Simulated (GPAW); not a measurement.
Records of electronic-structure calculations.

```
! title: 1T-FeClBr monolayer in an electric field
! method: GPAW, PAW setups; slab in vacuum (and 2 further levels or steps)
! program: GPAW 26.7.0
! settings of one run: mode pw, cutoff 400 eV, PBE, k mesh (9, 9), fermi-dirac smearing, smearing width 0.05 eV, nbands 160, dipole on, probe 6.8 Å, vac 9 Å, collinear spin, starting moments 0 4 0 μB
! cost: 10 runs, 25 min in all on 1 thread of Arm Neoverse V2, shared host (the runs of this entry)
! notes: The relaxation of atoms and cell ran in a fully periodic cell without the dipole layer, so the atoms of this polar layer felt a small spurious field. One magnetic start was tried; another order may lie lower. The layer’s cell and atoms come from the relaxation; spin-orbit coupling and temperature are left out.
! work function, upper and lower face: 5.391 and 5.155 eV
! dipole along the normal: -0.0151 e Å
! induced dipole per field: 0.278 e Å per V/Å
! out-of-plane polarisability per area, α/(ε0 A): 4.39 Å
CELL_PARAMETERS angstrom
3.63835 0.00000 0.00000
-1.81918 3.15091 0.00000
0.00000 0.00000 20.89150
ATOMIC_POSITIONS crystal
Br 0.66667 0.33333 0.43080
Fe 0.00000 0.00000 0.50514
Cl 0.33333 0.66667 0.56920
```

[Logs are printed without paths, hosts, clocks, repeated set-up lines and the standing remarks that a program may print on its own settings, such as how far it seeks lower states.]

[Hosts, paths, dates, database ids (printed as entryN), source tags and the programs' standing remarks are cut or masked in the printed files.]
